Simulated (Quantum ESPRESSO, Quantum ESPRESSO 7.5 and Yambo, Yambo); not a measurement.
**MgS (honeycomb monolayer): G0W0 with Yambo, start to end**

How does a plane-wave GW calculation on MgS (honeycomb monolayer) run from the first input to the gap?

Method: PBE and many-body steps on it, plane waves, in Quantum ESPRESSO 7.5 and Yambo 5.3.0.

### Step 1. Starting point

The cell holds 2 atoms: 1 Mg and 1 S. Its edges and angles: a = 4.099 Å, b = 4.099 Å, c = 14.000 Å, α = 90.0°, β = 90.0°, γ = 120.0°. Vacuum lies along c.

The structure was relaxed with PBE. The runs that relaxed it are not among those shown.

### Step 2. Ground state

This step: Quantum ESPRESSO 7.5; DFT, PBE, plane waves, norm-conserving pseudopotentials.

The ground-state density comes first.

The input, pw.in:

```
&control
  calculation = 'scf'
  prefix = 'x'
  outdir = 'o'
  pseudo_dir = 'pseudo'
/
&system
  ibrav = 0
  nat = 2
  ntyp = 2
  ecutwfc = 76.0
  nbnd = 13
  force_symmorphic = .true.
/
&electrons
  conv_thr = 1e-10
  electron_maxstep = 80
  mixing_beta = 0.5
/
ATOMIC_SPECIES
  Mg 24.305 Mg.upf
  S 32.06 S.upf
CELL_PARAMETERS angstrom
  4.0994673757 0.0000000001 0.0000000000
  -2.0497336879 3.5502428893 0.0000000000
  0.0000000000 0.0000000000 14.0000000000
ATOMIC_POSITIONS crystal
  Mg 0.3333333333 0.6666666667 0.5000251558
  S 0.6666666667 0.3333333333 0.4999748442
K_POINTS automatic
  9 9 1 0 0 0
```

Command:

```console
OMP_NUM_THREADS=1 mpirun -n 4 pw.x -nk 4 -in pw.in > pw.out
```

Output:

```text
Program PWSCF v.7.5 starts

     This program is part of the open-source Quantum ESPRESSO suite
     for quantum simulation of materials; please cite
         "P. Giannozzi et al., J. Phys.:Condens. Matter 21 395502 (2009);
         "P. Giannozzi et al., J. Phys.:Condens. Matter 29 465901 (2017);
         "P. Giannozzi et al., J. Chem. Phys. 152 154105 (2020);
     in publications or presentations arising from this work. More details at
     Message from routine setup:
     using ibrav=0 with symmetry is DISCOURAGED, use correct ibrav instead

     G-vector sticks info

     bravais-lattice index     =            0
     lattice parameter (alat)  =       7.7469  a.u.
     unit-cell volume          =    1375.0236 (a.u.)^3
     number of atoms/cell      =            2
     number of atomic types    =            2
     number of electrons       =        16.00
     number of Kohn-Sham states=           13
     kinetic-energy cutoff     =      76.0000  Ry
     charge density cutoff     =     304.0000  Ry
     scf convergence threshold =      1.0E-10
     mixing beta               =       0.5000
     number of iterations used =            8  plain     mixing
     Exchange-correlation= PBE
                           (   1   4   3   4   0   0   0)

     celldm(1)=   7.746871  celldm(2)=   0.000000  celldm(3)=   0.000000
     celldm(4)=   0.000000  celldm(5)=   0.000000  celldm(6)=   0.000000

     crystal axes: (cart. coord. in units of alat)
               a(1) = (   1.000000   0.000000   0.000000 )
               a(2) = (  -0.500000   0.866025   0.000000 )
               a(3) = (   0.000000   0.000000   3.415078 )

     reciprocal axes: (cart. coord. in units 2 pi/alat)
               b(1) = (  1.000000  0.577350 -0.000000 )
               b(2) = ( -0.000000  1.154701  0.000000 )
               b(3) = (  0.000000 -0.000000  0.292819 )
     Pseudo is Norm-conserving, Zval = 10.0
     Generated using ONCVPSP code by D. R. Hamann
     Using radial grid of 1510 points,  4 beta functions with:
     Pseudo is Norm-conserving + core correction, Zval =  6.0
     Generated using ONCVPSP code by D. R. Hamann
     Using radial grid of 1146 points,  6 beta functions with:
     Mg               10.00    24.30500     Mg( 1.00)
     S                 6.00    32.06000     S ( 1.00)

      6 Sym. Ops. (no inversion) found

   Cartesian axes

     site n.     atom                  positions (alat units)
         1        Mg     tau(   1) = (  -0.0000000   0.5773503   1.7076248  )
         2        S      tau(   2) = (   0.5000000   0.2886751   1.7074530  )

     number of k points=    12
                       cart. coord. in units 2pi/alat
        k(    1) = (   0.0000000   0.0000000   0.0000000), wk =   0.0246914
        k(    2) = (  -0.0000000   0.1283001   0.0000000), wk =   0.1481481
        k(    3) = (  -0.0000000   0.2566001   0.0000000), wk =   0.1481481
        k(    4) = (  -0.0000000   0.3849002   0.0000000), wk =   0.1481481
        k(    5) = (  -0.0000000   0.5132002   0.0000000), wk =   0.1481481
        k(    6) = (   0.1111111   0.1924501   0.0000000), wk =   0.1481481
        k(    7) = (   0.1111111   0.3207501   0.0000000), wk =   0.2962963
        k(    8) = (   0.1111111   0.4490502   0.0000000), wk =   0.2962963
        k(    9) = (   0.1111111   0.5773503   0.0000000), wk =   0.1481481
        k(   10) = (   0.2222222   0.3849002   0.0000000), wk =   0.1481481
        k(   11) = (   0.2222222   0.5132002   0.0000000), wk =   0.2962963
        k(   12) = (   0.3333333   0.5773503   0.0000000), wk =   0.0493827

     Dense  grid:   123099 G-vectors     FFT dimensions: (  45,  45, 150)

     Initial potential from superposition of free atoms

     starting charge      15.9992, renormalised to      16.0000
     Starting wfcs are    9 randomized atomic wfcs +    4 random wfcs

     per-process dynamical memory:    79.3 Mb

     Self-consistent Calculation

     iteration #  1     ecut=    76.00 Ry     beta= 0.50

     total energy              =    -140.97781701 Ry
     estimated scf accuracy    <       0.20672624 Ry

     iteration #  2     ecut=    76.00 Ry     beta= 0.50

     total energy              =    -141.02479635 Ry
     estimated scf accuracy    <       0.01167023 Ry

     iteration #  3     ecut=    76.00 Ry     beta= 0.50

     total energy              =    -141.02611062 Ry
     estimated scf accuracy    <       0.00235266 Ry

     iteration #  4     ecut=    76.00 Ry     beta= 0.50

     total energy              =    -141.02621505 Ry
     estimated scf accuracy    <       0.00007414 Ry

     iteration #  5     ecut=    76.00 Ry     beta= 0.50

     total energy              =    -141.02622991 Ry
     estimated scf accuracy    <       0.00000202 Ry

     iteration #  6     ecut=    76.00 Ry     beta= 0.50

     total energy              =    -141.02623051 Ry
     estimated scf accuracy    <       0.00000156 Ry

     iteration #  7     ecut=    76.00 Ry     beta= 0.50

     total energy              =    -141.02623059 Ry
     estimated scf accuracy    <       0.00000014 Ry

     iteration #  8     ecut=    76.00 Ry     beta= 0.50

     total energy              =    -141.02623063 Ry
     estimated scf accuracy    <          7.3E-09 Ry

     iteration #  9     ecut=    76.00 Ry     beta= 0.50

     total energy              =    -141.02623063 Ry
     estimated scf accuracy    <          4.1E-10 Ry

     iteration # 10     ecut=    76.00 Ry     beta= 0.50

     End of self-consistent calculation

          k = 0.0000 0.0000 0.0000 ( 15433 PWs)   bands (ev):

   -78.0729 -44.9349 -44.7974 -44.7974 -14.5613  -4.6145  -4.2742  -4.2742
    -0.4266   1.7278   1.7944   3.0831   3.8189

          k =-0.0000 0.1283 0.0000 ( 15405 PWs)   bands (ev):

   -78.0729 -44.9348 -44.7975 -44.7974 -14.5144  -4.6468  -4.5434  -4.3335
    -0.0564   1.7887   1.9906   3.2397   3.5475

          k =-0.0000 0.2566 0.0000 ( 15353 PWs)   bands (ev):

   -78.0729 -44.9348 -44.7979 -44.7974 -14.3907  -5.3959  -4.4749  -4.3498
     0.6402   1.8678   2.3819   3.1199   3.7627

          k =-0.0000 0.3849 0.0000 ( 15380 PWs)   bands (ev):

     [... further k-points ...]

     highest occupied, lowest unoccupied level (ev):    -3.7837   -0.4266

!    total energy              =    -141.02623063 Ry
     estimated scf accuracy    <          1.3E-11 Ry

     The total energy is the sum of the following terms:
     one-electron contribution =    -305.95200998 Ry
     hartree contribution      =     148.56890343 Ry
     xc contribution           =     -22.24746587 Ry
     ewald contribution        =      38.60434178 Ry

     convergence has been achieved in  10 iterations

     XML data file, charge density, pseudopotentials, collected wavefunctions

=------------------------------------------------------------------------------=
   JOB DONE.
=------------------------------------------------------------------------------=
```

Run time: 22 s. Hardware: 4 MPI ranks of Arm Neoverse N1, shared host; peak memory 0.59 GiB; 87 s of CPU time.

This step gave:

```yaml
total_energy: -1918.7596 eV
gap: 3.357 eV
k_of_the_valence_top: 0.3333, 0.3333, 0
k_of_the_conduction_bottom: 0, 0, 0
least_direct_gap: 3.848 eV
```

The gap is indirect, with the least direct gap 0.49 eV higher.

### Step 3. Bands along the symmetry lines

Levels along a band path, at the cheap level, show where the edges lie and whether the meshes to come will hold them.

The input, pw.in:

```
&control
  calculation = 'bands'
  prefix = 'x'
  outdir = 'o'
  pseudo_dir = 'pseudo'
/
&system
  ibrav = 0
  nat = 2
  ntyp = 2
  ecutwfc = 76.0
  nbnd = 14
  force_symmorphic = .true.
/
&electrons
  conv_thr = 1e-9
  electron_maxstep = 80
  diago_full_acc = .true.
  diago_thr_init = 5e-6
/
ATOMIC_SPECIES
  Mg 24.305 Mg.upf
  S 32.06 S.upf
CELL_PARAMETERS angstrom
  4.0994673757 0.0000000001 0.0000000000
  -2.0497336879 3.5502428893 0.0000000000
  0.0000000000 0.0000000000 14.0000000000
ATOMIC_POSITIONS crystal
  Mg 0.3333333333 0.6666666667 0.5000251558
  S 0.6666666667 0.3333333333 0.4999748442
K_POINTS crystal
  25
  0.00000000 0.00000000 0.00000000 1
  0.06250000 0.00000000 0.00000000 1
  0.12500000 0.00000000 0.00000000 1
  0.18750000 0.00000000 0.00000000 1
  0.25000000 0.00000000 0.00000000 1
  0.31250000 0.00000000 0.00000000 1
  0.37500000 0.00000000 0.00000000 1
  0.43750000 0.00000000 0.00000000 1
  0.50000000 0.00000000 0.00000000 1
  0.47916667 0.04166667 0.00000000 1
  0.45833333 0.08333333 0.00000000 1
  0.43750000 0.12500000 0.00000000 1
  0.41666666 0.16666666 0.00000000 1
  0.39583333 0.20833333 0.00000000 1
  0.37500000 0.25000000 0.00000000 1
  0.35416666 0.29166666 0.00000000 1
  0.33333333 0.33333333 0.00000000 1
  0.29166666 0.29166666 0.00000000 1
  0.25000000 0.25000000 0.00000000 1
  0.20833333 0.20833333 0.00000000 1
  0.16666666 0.16666666 0.00000000 1
  0.12500000 0.12500000 0.00000000 1
  0.08333333 0.08333333 0.00000000 1
  0.04166667 0.04166667 0.00000000 1
  0.00000000 0.00000000 0.00000000 1
```

Output:

```text
[banner, memory and clock lines left out]
Program PWSCF v.7.5 starts

     Atomic positions and unit cell read from directory:
     o/x.save/

     Message from routine setup:
     using ibrav=0 with symmetry is DISCOURAGED, use correct ibrav instead

     G-vector sticks info

     bravais-lattice index     =            0
     lattice parameter (alat)  =       7.7469  a.u.
     unit-cell volume          =    1375.0236 (a.u.)^3
     number of atoms/cell      =            2
     number of atomic types    =            2
     number of electrons       =        16.00
     number of Kohn-Sham states=           14
     kinetic-energy cutoff     =      76.0000  Ry
     charge density cutoff     =     304.0000  Ry
     Exchange-correlation= PBE
                           (   1   4   3   4   0   0   0)

     celldm(1)=   7.746871  celldm(2)=   0.000000  celldm(3)=   0.000000
     celldm(4)=   0.000000  celldm(5)=   0.000000  celldm(6)=   0.000000

     crystal axes: (cart. coord. in units of alat)
               a(1) = (   1.000000   0.000000   0.000000 )
               a(2) = (  -0.500000   0.866025   0.000000 )
               a(3) = (   0.000000   0.000000   3.415078 )

     reciprocal axes: (cart. coord. in units 2 pi/alat)
               b(1) = (  1.000000  0.577350 -0.000000 )
               b(2) = ( -0.000000  1.154701  0.000000 )
               b(3) = (  0.000000 -0.000000  0.292819 )
     Pseudo is Norm-conserving, Zval = 10.0
     Generated using ONCVPSP code by D. R. Hamann
     Using radial grid of 1510 points,  4 beta functions with:
     Pseudo is Norm-conserving + core correction, Zval =  6.0
     Generated using ONCVPSP code by D. R. Hamann
     Using radial grid of 1146 points,  6 beta functions with:
     Mg               10.00    24.30500     Mg( 1.00)
     S                 6.00    32.06000     S ( 1.00)

      6 Sym. Ops. (no inversion) found

   Cartesian axes

     site n.     atom                  positions (alat units)
         1        Mg     tau(   1) = (  -0.0000000   0.5773503   1.7076248  )
         2        S      tau(   2) = (   0.5000000   0.2886751   1.7074530  )

     number of k points=    25
                       cart. coord. in units 2pi/alat
        k(    1) = (   0.0000000   0.0000000   0.0000000), wk =   0.0800000
        k(    2) = (   0.0625000   0.0360844   0.0000000), wk =   0.0800000
        k(    3) = (   0.1250000   0.0721688   0.0000000), wk =   0.0800000
[...]
[... 13 further rows ...]
        k(   24) = (   0.0416667   0.0721688   0.0000000), wk =   0.0800000
        k(   25) = (   0.0000000   0.0000000   0.0000000), wk =   0.0800000

     Dense  grid:   123099 G-vectors     FFT dimensions: (  45,  45, 150)

     The potential is recalculated from file :
     o/x.save/charge-density

     Starting wfcs are    9 randomized atomic wfcs +    5 random wfcs

     Band Structure Calculation

     End of band structure calculation

          k = 0.0000 0.0000 0.0000 ( 15433 PWs)   bands (ev):

   -78.0729 -44.9348 -44.7973 -44.7973 -14.5613  -4.6145  -4.2742  -4.2742
    -0.4266   1.7278   1.7944   3.0831   3.8189   3.8189

          k = 0.0625 0.0361 0.0000 ( 15417 PWs)   bands (ev):

   -78.0729 -44.9348 -44.7974 -44.7973 -14.5462  -4.5917  -4.4029  -4.2937
    -0.2976   1.7487   1.8582   3.1397   3.7101   3.9121

          k = 0.1250 0.0722 0.0000 ( 15417 PWs)   bands (ev):

   -78.0729 -44.9348 -44.7975 -44.7974 -14.5024  -4.7315  -4.5251  -4.3481
     0.0262   1.8022   2.0393   3.2564   3.5215   3.9214

[...]
k = 0.0417 0.0722 0.0000 ( 15435 PWs)   bands (ev):

   -78.0729 -44.9348 -44.7974 -44.7974 -14.5412  -4.5841  -4.4425  -4.3010
    -0.2572   1.7553   1.8793   3.1586   3.6744   3.9460

          k = 0.0000 0.0000 0.0000 ( 15433 PWs)   bands (ev):

   -78.0729 -44.9348 -44.7973 -44.7973 -14.5613  -4.6145  -4.2742  -4.2742
    -0.4266   1.7278   1.7944   3.0831   3.8189   3.8189

     XML data file, pseudopotentials, collected wavefunctions
```

Elapsed: 20 s, on 4 MPI ranks; peak memory 0.4 GiB; 78 s of CPU time.

Numbers from this step:

- gap: 3.357 eV
- k of the valence top: 0.3333, 0.3333, 0
- k of the conduction bottom: 0, 0, 0
- least direct gap: 3.848 eV

The gap is 3.357 eV, as in the run before at this level.

The electronic bands at the labelled points (eV, zero at the top of the highest filled band; v1 is the highest filled band, c1 the lowest empty one):

| point | v4 | v3 | v2 | v1 | c1 | c2 | c3 | c4 |
| --- | --- | --- | --- | --- | --- | --- | --- | --- |
| Γ | -10.78 | -0.83 | -0.49 | -0.49 | 3.36 | 5.51 | 5.58 | 6.87 |
| halfway | -10.57 | -1.80 | -0.73 | -0.51 | 4.58 | 5.64 | 6.21 | 6.97 |
| M | -10.34 | -2.75 | -0.94 | -0.10 | 4.87 | 5.17 | 7.40 | 7.92 |
| halfway | -10.31 | -2.61 | -1.39 | -0.06 | 5.33 | 5.71 | 7.42 | 7.65 |
| K | -10.28 | -2.35 | -1.92 | 0.00 | 5.56 | 6.81 | 6.93 | 7.41 |
| halfway | -10.51 | -1.95 | -0.95 | -0.41 | 5.00 | 5.63 | 6.61 | 6.78 |
| Γ | -10.78 | -0.83 | -0.49 | -0.49 | 3.36 | 5.51 | 5.58 | 6.87 |

The electronic bands as a text plot (rows in eV, shown from -8.0 to 7.2 only):

```
    6.9 |++++++++++++  +++++          +++++++++++++++++++++++++++
    6.2 |      ++++++++             +++       +++      +++
    5.6 |+++++++++++++++++       ++++++++++++++++++++++++++++++++
    5.0 |            ++++++++++++++                 +++
    4.3 |      ++++++                                  +++
    3.7 | +++++                                           ++++++
    3.1 |+                                                      +
    2.4 |
    1.8 |
    1.2 |
    0.5 |
   -0.1 |            *******************************
   -0.7 |***********************                    *************
   -1.4 |      ***              ******        ******   ******
   -2.0 |         *****               ********   ******
   -2.6 |              **************************
   -3.3 |
   -3.9 |
   -4.5 |
   -5.2 |
   -5.8 |
   -6.4 |
   -7.1 |
   -7.7 |
         Γ                   M           K                      Γ
```

### Step 4. Empty states on the mesh, 6×6×1 mesh, 541 bands

The sums over transitions need many empty states on a uniform mesh; this step solves for them.

The input, pw.in:

```
&control
  calculation = 'nscf'
  prefix = 'x'
  outdir = 'o'
  pseudo_dir = 'pseudo'
/
&system
  ibrav = 0
  nat = 2
  ntyp = 2
  ecutwfc = 76.0
  nbnd = 541
  force_symmorphic = .true.
/
&electrons
  conv_thr = 1e-9
  electron_maxstep = 80
  diago_full_acc = .true.
  diago_thr_init = 5e-6
/
ATOMIC_SPECIES
  Mg 24.305 Mg.upf
  S 32.06 S.upf
CELL_PARAMETERS angstrom
  4.0994673757 0.0000000001 0.0000000000
  -2.0497336879 3.5502428893 0.0000000000
  0.0000000000 0.0000000000 14.0000000000
ATOMIC_POSITIONS crystal
  Mg 0.3333333333 0.6666666667 0.5000251558
  S 0.6666666667 0.3333333333 0.4999748442
K_POINTS automatic
  6 6 1 0 0 0
```

Output:

```text
[banner, memory and clock lines left out]
Program PWSCF v.7.5 starts

     Atomic positions and unit cell read from directory:
     o/x.save/

     Message from routine setup:
     using ibrav=0 with symmetry is DISCOURAGED, use correct ibrav instead

     G-vector sticks info

     bravais-lattice index     =            0
     lattice parameter (alat)  =       7.7469  a.u.
     unit-cell volume          =    1375.0236 (a.u.)^3
     number of atoms/cell      =            2
     number of atomic types    =            2
     number of electrons       =        16.00
     number of Kohn-Sham states=          541
     kinetic-energy cutoff     =      76.0000  Ry
     charge density cutoff     =     304.0000  Ry
     Exchange-correlation= PBE
                           (   1   4   3   4   0   0   0)

     celldm(1)=   7.746871  celldm(2)=   0.000000  celldm(3)=   0.000000
     celldm(4)=   0.000000  celldm(5)=   0.000000  celldm(6)=   0.000000

     crystal axes: (cart. coord. in units of alat)
               a(1) = (   1.000000   0.000000   0.000000 )
               a(2) = (  -0.500000   0.866025   0.000000 )
               a(3) = (   0.000000   0.000000   3.415078 )

     reciprocal axes: (cart. coord. in units 2 pi/alat)
               b(1) = (  1.000000  0.577350 -0.000000 )
               b(2) = ( -0.000000  1.154701  0.000000 )
               b(3) = (  0.000000 -0.000000  0.292819 )
     Pseudo is Norm-conserving, Zval = 10.0
     Generated using ONCVPSP code by D. R. Hamann
     Using radial grid of 1510 points,  4 beta functions with:
     Pseudo is Norm-conserving + core correction, Zval =  6.0
     Generated using ONCVPSP code by D. R. Hamann
     Using radial grid of 1146 points,  6 beta functions with:
     Mg               10.00    24.30500     Mg( 1.00)
     S                 6.00    32.06000     S ( 1.00)

      6 Sym. Ops. (no inversion) found

   Cartesian axes

     site n.     atom                  positions (alat units)
         1        Mg     tau(   1) = (  -0.0000000   0.5773503   1.7076248  )
         2        S      tau(   2) = (   0.5000000   0.2886751   1.7074530  )

     number of k points=     7
                       cart. coord. in units 2pi/alat
        k(    1) = (   0.0000000   0.0000000   0.0000000), wk =   0.0555556
        k(    2) = (  -0.0000000   0.1924501   0.0000000), wk =   0.3333333
        k(    3) = (  -0.0000000   0.3849002   0.0000000), wk =   0.3333333
        k(    4) = (   0.0000000  -0.5773503   0.0000000), wk =   0.1666667
        k(    5) = (   0.1666667   0.2886751   0.0000000), wk =   0.3333333
        k(    6) = (   0.1666667   0.4811252   0.0000000), wk =   0.6666667
        k(    7) = (   0.3333333   0.5773503   0.0000000), wk =   0.1111111

     Dense  grid:   123099 G-vectors     FFT dimensions: (  45,  45, 150)

     The potential is recalculated from file :
     o/x.save/charge-density

     Starting wfcs are    9 randomized atomic wfcs +  532 random wfcs

     Band Structure Calculation

     End of band structure calculation

          k = 0.0000 0.0000 0.0000 ( 15433 PWs)   bands (ev):

   -78.0729 -44.9348 -44.7973 -44.7973 -14.5613  -4.6145  -4.2742  -4.2742
    -0.4266   1.7278   1.7944   3.0831   3.8189   3.8189   4.0227   5.9863
     6.8480   7.6819   7.6819   8.3156  10.5665  10.6266  10.6266  10.8724
[...]
[... 56 further rows ...]
[...]
107.9965 108.2221 108.2221 108.2598 108.6261

          k =-0.0000 0.1925 0.0000 ( 15385 PWs)   bands (ev):

[...]
[... 56 further rows ...]
[...]
105.5378 105.5456 105.7347 106.0366 106.4146

          k =-0.0000 0.3849 0.0000 ( 15380 PWs)   bands (ev):

[...]
26.0466  26.0834  26.5588  26.5765  26.9838  27.2937  27.3847  27.4378
     [... 56 further rows ...]
   106.5324 106.5486 106.5812 106.6836 106.9349 106.9416 106.9503 107.1732
   107.2382 107.4223 107.4472 107.5487 107.6114

          k = 0.0000-0.5774 0.0000 ( 15400 PWs)   bands (ev):

     [... further k-points ...]

     highest occupied, lowest unoccupied level (ev):    -3.7837   -0.4266

     XML data file, pseudopotentials, collected wavefunctions
```

Wall time 8.1 min (4 MPI ranks); peak memory 3 GiB; 32 min of CPU time.

Numbers from this step:

| Item | Value |
| --- | --- |
| gap | 3.357 eV |
| k of the valence top | 0.3333, 0.3333, 0 |
| k of the conduction bottom | 0, 0, 0 |
| least direct gap | 3.848 eV |
| k points computed | 7 |
| lowest point of the top converged band, above the valence top | 110.1983 eV |

On this mesh the gap is 3.357 eV.

[end of part 1 of 2]

[Paths, hosts, dates, memory and timing lines, banners, echoed tables and standing remarks are left out of the program output.]

[Logs are printed without paths, hosts, clocks, repeated set-up lines and the standing remarks that a program may print on its own settings, such as how far it seeks lower states.]

[Runs of the session that timed out or met a known fault of the program may be left out.]

[Hosts, paths, dates, database ids (printed as entryN), source tags and the programs' standing remarks are cut or masked in the printed files.]
